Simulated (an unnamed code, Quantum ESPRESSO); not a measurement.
# Sc2CCl2 MXene, 1 layer in an electric field, part 7 of 7

Aim: how Sc2CCl2 MXene, 1 layer screens a field along its normal, and what the field does to its bands.

Quantum ESPRESSO 7.5; plane-wave DFT, PBE, GBRV ultrasoft pseudopotentials; geometry and cross-check by the unnamed code with PAW datasets.

So far. Step 14 (Density by pp.x): The density integrates to 40.000 electrons, as the 40 of the input ask. Step 19 (The same in the unnamed code: field 0.1 V/Å): At 0.1 V/Å the unnamed code's dipole is 0.0389 e Å against 0.0389 from pw.x.

## (23) Self-consistent run, with degauss = 0.2

One more run, with a changed input.

Contents of f1.bad.in:

```
&control
  prefix = 'f1.bad'
  outdir = './out'
  pseudo_dir = './pseudo'
  calculation = 'scf'
  tprnfor = .true.
  tefield = .true.
  dipfield = .true.
/
&system
  ibrav = 0
  nat = 5
  ntyp = 3
  ecutwfc = 40
  ecutrho = 200
  occupations = 'smearing'
  smearing = 'fd'
  degauss = 0.2
  edir = 3
  emaxpos = 0.97
  eopreg = 0.04
  eamp = 0.00194469
/
&electrons
  conv_thr = 1e-09
  mixing_beta = 0.4
  electron_maxstep = 100
  mixing_mode = 'plain'
/
ATOMIC_SPECIES
  Cl  35.4500  cl_pbe_v1.4.uspp.F.UPF
  Sc  44.9559  sc_pbe_v1.uspp.F.UPF
  C   12.0110  c_pbe_v1.2.uspp.F.UPF
CELL_PARAMETERS angstrom
  3.44543660479831 0.00000000000000 0.00000000000000
  -1.72271830239915 2.98383562688414 -0.00000000000000
  0.00000000000000 -0.00000000000000 23.02912625740000
ATOMIC_POSITIONS crystal
  Cl  0.333333333333 0.666666666667 0.374023181471
  Sc  0.666666666667 0.333333333333 0.446591237779
  C   -0.000000000000 0.000000000000 0.499999845465
  Sc  0.333333333333 0.666666666667 0.553408711050
  Cl  0.666666666667 0.333333333333 0.625977024234
K_POINTS automatic
  12 12 1 0 0 0
```

Command:

```sh
> OMP_NUM_THREADS=1 mpirun -n 4 pw.x -nk 4 -in f1.bad.in > f1.bad.out
```

Output:

```text
[banner, memory and clock lines left out]
Program PWSCF v.7.5 starts
[citation notice left out]

[...]
bravais-lattice index     =            0
     lattice parameter (alat)  =       6.5109  a.u.
     unit-cell volume          =    1597.6926 (a.u.)^3
     number of atoms/cell      =            5
     number of atomic types    =            3
     number of electrons       =        40.00
     number of Kohn-Sham states=           24
     kinetic-energy cutoff     =      40.0000  Ry
     charge density cutoff     =     200.0000  Ry
     scf convergence threshold =      1.0E-09
     mixing beta               =       0.4000
     number of iterations used =            8  plain     mixing
     Exchange-correlation= SLA  PW   PBE  PBE
                           (   1   4   3   4   0   0   0)

[...]
PseudoPot. # 1 for Cl read from file:
     ./pseudo/cl_pbe_v1.4.uspp.F.UPF
     Pseudo is Ultrasoft + core correction, Zval =  7.0
     Generated by new atomic code, or converted to UPF format
     Using radial grid of  909 points,  6 beta functions with:
                l(1) =   0
                l(2) =   0
                l(3) =   1
                l(4) =   1
                l(5) =   2
                l(6) =   2
     Q(r) pseudized with  8 coefficients,  rinner =    1.300   1.300   1.300
                                                       1.300   1.300

     PseudoPot. # 2 for Sc read from file:
     ./pseudo/sc_pbe_v1.uspp.F.UPF
     Pseudo is Ultrasoft + core correction, Zval = 11.0
     Generated by new atomic code, or converted to UPF format
     Using radial grid of  849 points,  6 beta functions with:
                l(1) =   0
                l(2) =   0
                l(3) =   1
                l(4) =   1
                l(5) =   2
                l(6) =   2
     Q(r) pseudized with  6 coefficients,  rinner =    1.200   1.200   1.200
                                                       1.200   1.200

     PseudoPot. # 3 for C  read from file:
     ./pseudo/c_pbe_v1.2.uspp.F.UPF
     Pseudo is Ultrasoft + core correction, Zval =  4.0
     Generated by new atomic code, or converted to UPF format
     Using radial grid of  721 points,  4 beta functions with:
                l(1) =   0
                l(2) =   0
                l(3) =   1
                l(4) =   1
     Q(r) pseudized with  8 coefficients,  rinner =    1.100   1.100   1.100

     atomic species   valence    mass     pseudopotential
     Cl                7.00    35.45000     Cl( 1.00)
     Sc               11.00    44.95590     Sc( 1.00)
     C                 4.00    12.01100     C ( 1.00)

     No symmetry found

[...]
number of k points=    74  Fermi-Dirac smearing, width (Ry)=  0.2000
[...]
Dense  grid:    76353 G-vectors     FFT dimensions: (  30,  30, 200)

     Smooth grid:    54481 G-vectors     FFT dimensions: (  27,  27, 180)

     Check: negative core charge=   -0.000002

     Initial potential from superposition of free atoms

     starting charge      39.9951, renormalised to      40.0000

     negative rho (up, down):  3.036E-02 0.000E+00

     Adding external electric field

     Computed dipole along edir(3) :
        Dipole               -0.0000 Ry au,         -0.0000 Debye
        Dipole field         -0.0000 Ry au,

        E field amplitude [Ha a.u.]:  1.9447E-03
        Potential amp.        0.1625 Ry
        Total length         41.7780 bohr

     Starting wfcs are   38 randomized atomic wfcs

     Self-consistent Calculation

     iteration #  1     ecut=    40.00 Ry     beta= 0.40
     Davidson diagonalization with overlap
     ethr =  1.00E-02,  avg # of iterations =  2.0

     negative rho (up, down):  2.989E-02 0.000E+00

     Adding external electric field

     Computed dipole along edir(3) :
        Dipole                0.8070 Ry au,          2.0511 Debye
        Dipole field          0.0063 Ry au,

        E field amplitude [Ha a.u.]:  1.9447E-03
        Potential amp.       -0.3679 Ry
        Total length         41.7780 bohr

     total energy              =    -267.22683929 Ry
     estimated scf accuracy    <       2.88026148 Ry

     iteration #  2     ecut=    40.00 Ry     beta= 0.40
[...]
negative rho (up, down):  2.915E-02 0.000E+00

[...]
Dipole               -2.1440 Ry au,         -5.4496 Debye
[...]
E field amplitude [Ha a.u.]:  1.9447E-03
[...]
total energy              =    -263.50605128 Ry
     estimated scf accuracy    <      86.40068110 Ry

     iteration #  3     ecut=    40.00 Ry     beta= 0.40
[...]
negative rho (up, down):  2.888E-02 0.000E+00

[...]
Dipole               -0.3544 Ry au,         -0.9007 Debye
[...]
E field amplitude [Ha a.u.]:  1.9447E-03
[...]
total energy              =    -266.28871542 Ry
     estimated scf accuracy    <      63.79813202 Ry

     iteration #  4     ecut=    40.00 Ry     beta= 0.40
[...]
negative rho (up, down):  2.939E-02 0.000E+00

[...]
Dipole               -0.2777 Ry au,         -0.7058 Debye
[...]
E field amplitude [Ha a.u.]:  1.9447E-03
[...]
total energy              =    -268.62952671 Ry
     estimated scf accuracy    <       0.27687486 Ry

     iteration #  5     ecut=    40.00 Ry     beta= 0.40
[...]
negative rho (up, down):  2.955E-02 0.000E+00

[...]
Dipole               -0.1821 Ry au,         -0.4629 Debye
[...]
E field amplitude [Ha a.u.]:  1.9447E-03
[...]
total energy              =    -268.65850241 Ry
     estimated scf accuracy    <       0.11630022 Ry

     iteration #  6     ecut=    40.00 Ry     beta= 0.40
[...]
c_bands:  1 eigenvalues not converged
[...]
negative rho (up, down):  2.959E-02 0.000E+00

[...]
Dipole               -0.2213 Ry au,         -0.5624 Debye
[...]
E field amplitude [Ha a.u.]:  1.9447E-03
[...]
total energy              =    -268.65634101 Ry
     estimated scf accuracy    <       0.30075527 Ry

[...]
iteration # 31     ecut=    40.00 Ry     beta= 0.40
[...]
c_bands:  1 eigenvalues not converged
     c_bands:  1 eigenvalues not converged
     c_bands:  1 eigenvalues not converged
     c_bands:  1 eigenvalues not converged
     c_bands:  1 eigenvalues not converged
     c_bands:  1 eigenvalues not converged
     c_bands:  1 eigenvalues not converged
     c_bands:  1 eigenvalues not converged
[...]
negative rho (up, down):  2.955E-02 0.000E+00

[...]
Dipole                0.1509 Ry au,          0.3837 Debye
[...]
E field amplitude [Ha a.u.]:  1.9447E-03
[...]
total energy              =    -268.63878022 Ry
     estimated scf accuracy    <       0.00000024 Ry

     iteration # 32     ecut=    40.00 Ry     beta= 0.40
[...]
negative rho (up, down):  2.955E-02 0.000E+00

[...]
Dipole                0.1509 Ry au,          0.3836 Debye
[...]
E field amplitude [Ha a.u.]:  1.9447E-03
[...]
total energy              =    -268.63878023 Ry
     estimated scf accuracy    <       0.00000010 Ry

     iteration # 33     ecut=    40.00 Ry     beta= 0.40
[...]
negative rho (up, down):  2.955E-02 0.000E+00

[...]
Dipole                0.1509 Ry au,          0.3836 Debye
[...]
E field amplitude [Ha a.u.]:  1.9447E-03
[...]
total energy              =    -268.63878023 Ry
     estimated scf accuracy    <          3.0E-09 Ry

     iteration # 34     ecut=    40.00 Ry     beta= 0.40
[...]
c_bands:  1 eigenvalues not converged
     c_bands:  1 eigenvalues not converged
     c_bands:  1 eigenvalues not converged
[...]
negative rho (up, down):  2.955E-02 0.000E+00

[...]
Dipole                0.1510 Ry au,          0.3839 Debye
[...]
E field amplitude [Ha a.u.]:  1.9447E-03
[...]
End of self-consistent calculation

          k = 0.0000 0.0000 0.0000 (  6891 PWs)   bands (ev):

   -47.2047 -47.1539 -26.1842 -25.8831 -25.8599 -25.8599 -25.8143 -25.8143
   -17.2158 -17.1834  -9.8271  -5.8544  -5.2162  -3.9902  -3.9902  -3.9142
    -3.9142  -1.9115  -0.8854  -0.8854   2.8022   2.8022   2.9828   3.6097

          k = 0.0000 0.0962 0.0000 (  6911 PWs)   bands (ev):

   -47.2021 -47.1529 -26.1765 -25.9110 -25.8665 -25.8516 -25.8310 -25.8156
   -17.1825 -17.1528  -9.7755  -5.7926  -5.2425  -4.1485  -4.1312  -4.0198
    -3.9526  -1.8640  -1.0622  -0.9127   2.5760   2.9147   3.0316   3.8597

[...]
the Fermi energy is     1.3019 ev

!    total energy              =    -268.63878023 Ry
     estimated scf accuracy    <          3.2E-10 Ry
     smearing contrib. (-TS)   =      -2.41894155 Ry
     internal energy E=F+TS    =    -266.21983868 Ry

     The total energy is F=E-TS. E is the sum of the following terms:
     one-electron contribution =   -2011.63783893 Ry
     hartree contribution      =    1008.67070137 Ry
     xc contribution           =     -49.39442493 Ry
     ewald contribution        =     786.14213183 Ry
     electric field correction =      -0.00040801 Ry

     convergence has been achieved in  34 iterations

     negative rho (up, down):  2.955E-02 0.000E+00

     Forces acting on atoms (cartesian axes, Ry/au):

     atom    1 type  1   force =     0.00000019    0.00000022   -0.06885025
     atom    2 type  2   force =    -0.00000024   -0.00000045    0.03012012
     atom    3 type  3   force =    -0.00000012    0.00000027    0.00018358
     atom    4 type  2   force =    -0.00000013   -0.00000035   -0.03051021
     atom    5 type  1   force =     0.00000031    0.00000031    0.06905676

     Total force =     0.106524     Total SCF correction =     0.000102

[...]
```

Residual by cycle:

cycle, log10 residual and a bar from the least value:
```
        1        0.5 ##############################
        4       -0.6 ###########################
        7       -1.0 ##########################
       10       -1.3 #########################
       13       -0.7 ###########################
       16       -1.6 ########################
       19       -3.3 ###################
       22       -3.6 ##################
       25       -5.2 #############
       28       -5.6 ############
       31       -6.6 #########
       34       -9.5
```

The cycle converged. A setting was moved off its sound value on purpose, so this run is a test.

The fault put into the input: a smearing typed in eV where Ry are read (system.degauss = 0.2).

Beside the run it was changed from:

```tsv
quantity	this run	unchanged run	difference
dipole along the normal (e·Å)	0.07993	0.03889	0.041
free energy (eV)	-3655.017	-3636.723	-18
SCF iterations	34	10
```

The free energy moves by -3.7e+03 meV an atom.

This run starts from superposed atoms, the unchanged one from a saved density, so their iteration counts don't compare.

The free energy holds the smearing's entropy term, so it moves with degauss by construction.

The physical values in this table move by up to 1.1e+02 %.

## (24) A check by hand

α = Δp/E = (0.03889 − (-0.00002)) e Å / 0.1 V/Å = 0.3891 e Å²/V; times e/(4πε₀) = 14.40 V Å this is 5.603 Å³. With A = 10.281 Å², 4πα/A = 6.849 Å.

## (25) Results

```
polarisability along the normal, a cell    : 5.60 Å³
sheet polarisability 4πα/A                 : 6.85 Å
dipole without a field                     : 0 e·Å
Kohn-Sham ionisation potential, upper face : 5.98 eV
gap along the path at 0 V/Å                : 0.90 eV
gap along the path at 0.2 V/Å              : 0.90 eV
gap along the path at 0.4 V/Å              : 0.90 eV
```

The sheet answers a field with a polarisability of 5.60 Å³ a cell, or 4πα/A = 6.85 Å (PBE, GBRV ultrasoft). In pw.x the dipole follows the field linearly over the range tried. A perfect conductor 6.85 Å thick would screen alike; the outer atoms lie 5.80 Å apart. At 0.1 V/Å the sheet takes 0.685 eV off the potential drop. At 0.2 V/Å the gap along the path is unchanged within 0.01 eV. Quantum ESPRESSO and the unnamed code give 5.603 and 5.604 Å³ for the polarisability (pw.x from 0 and 0.1 V/Å, the unnamed code from ±0.1 V/Å), which agree. The ions stay at their zero-field places, so this is the electrons' response alone. Semilocal gaps are too small, and in strong fields empty levels can belong to the vacuum.

[Logs are printed without paths, hosts, clocks, repeated set-up lines and the standing remarks that a program may print on its own settings, such as how far it seeks lower states.]

[Hosts, paths, dates, database ids (printed as entryN), source tags and the programs' standing remarks are cut or masked in the printed files.]

[Maps of the electrostatic potential energy from the unnamed code leave out the sawtooth potential of an applied field or a dipole correction, so their vacuum need not be flat; planar profiles and work functions include it.]
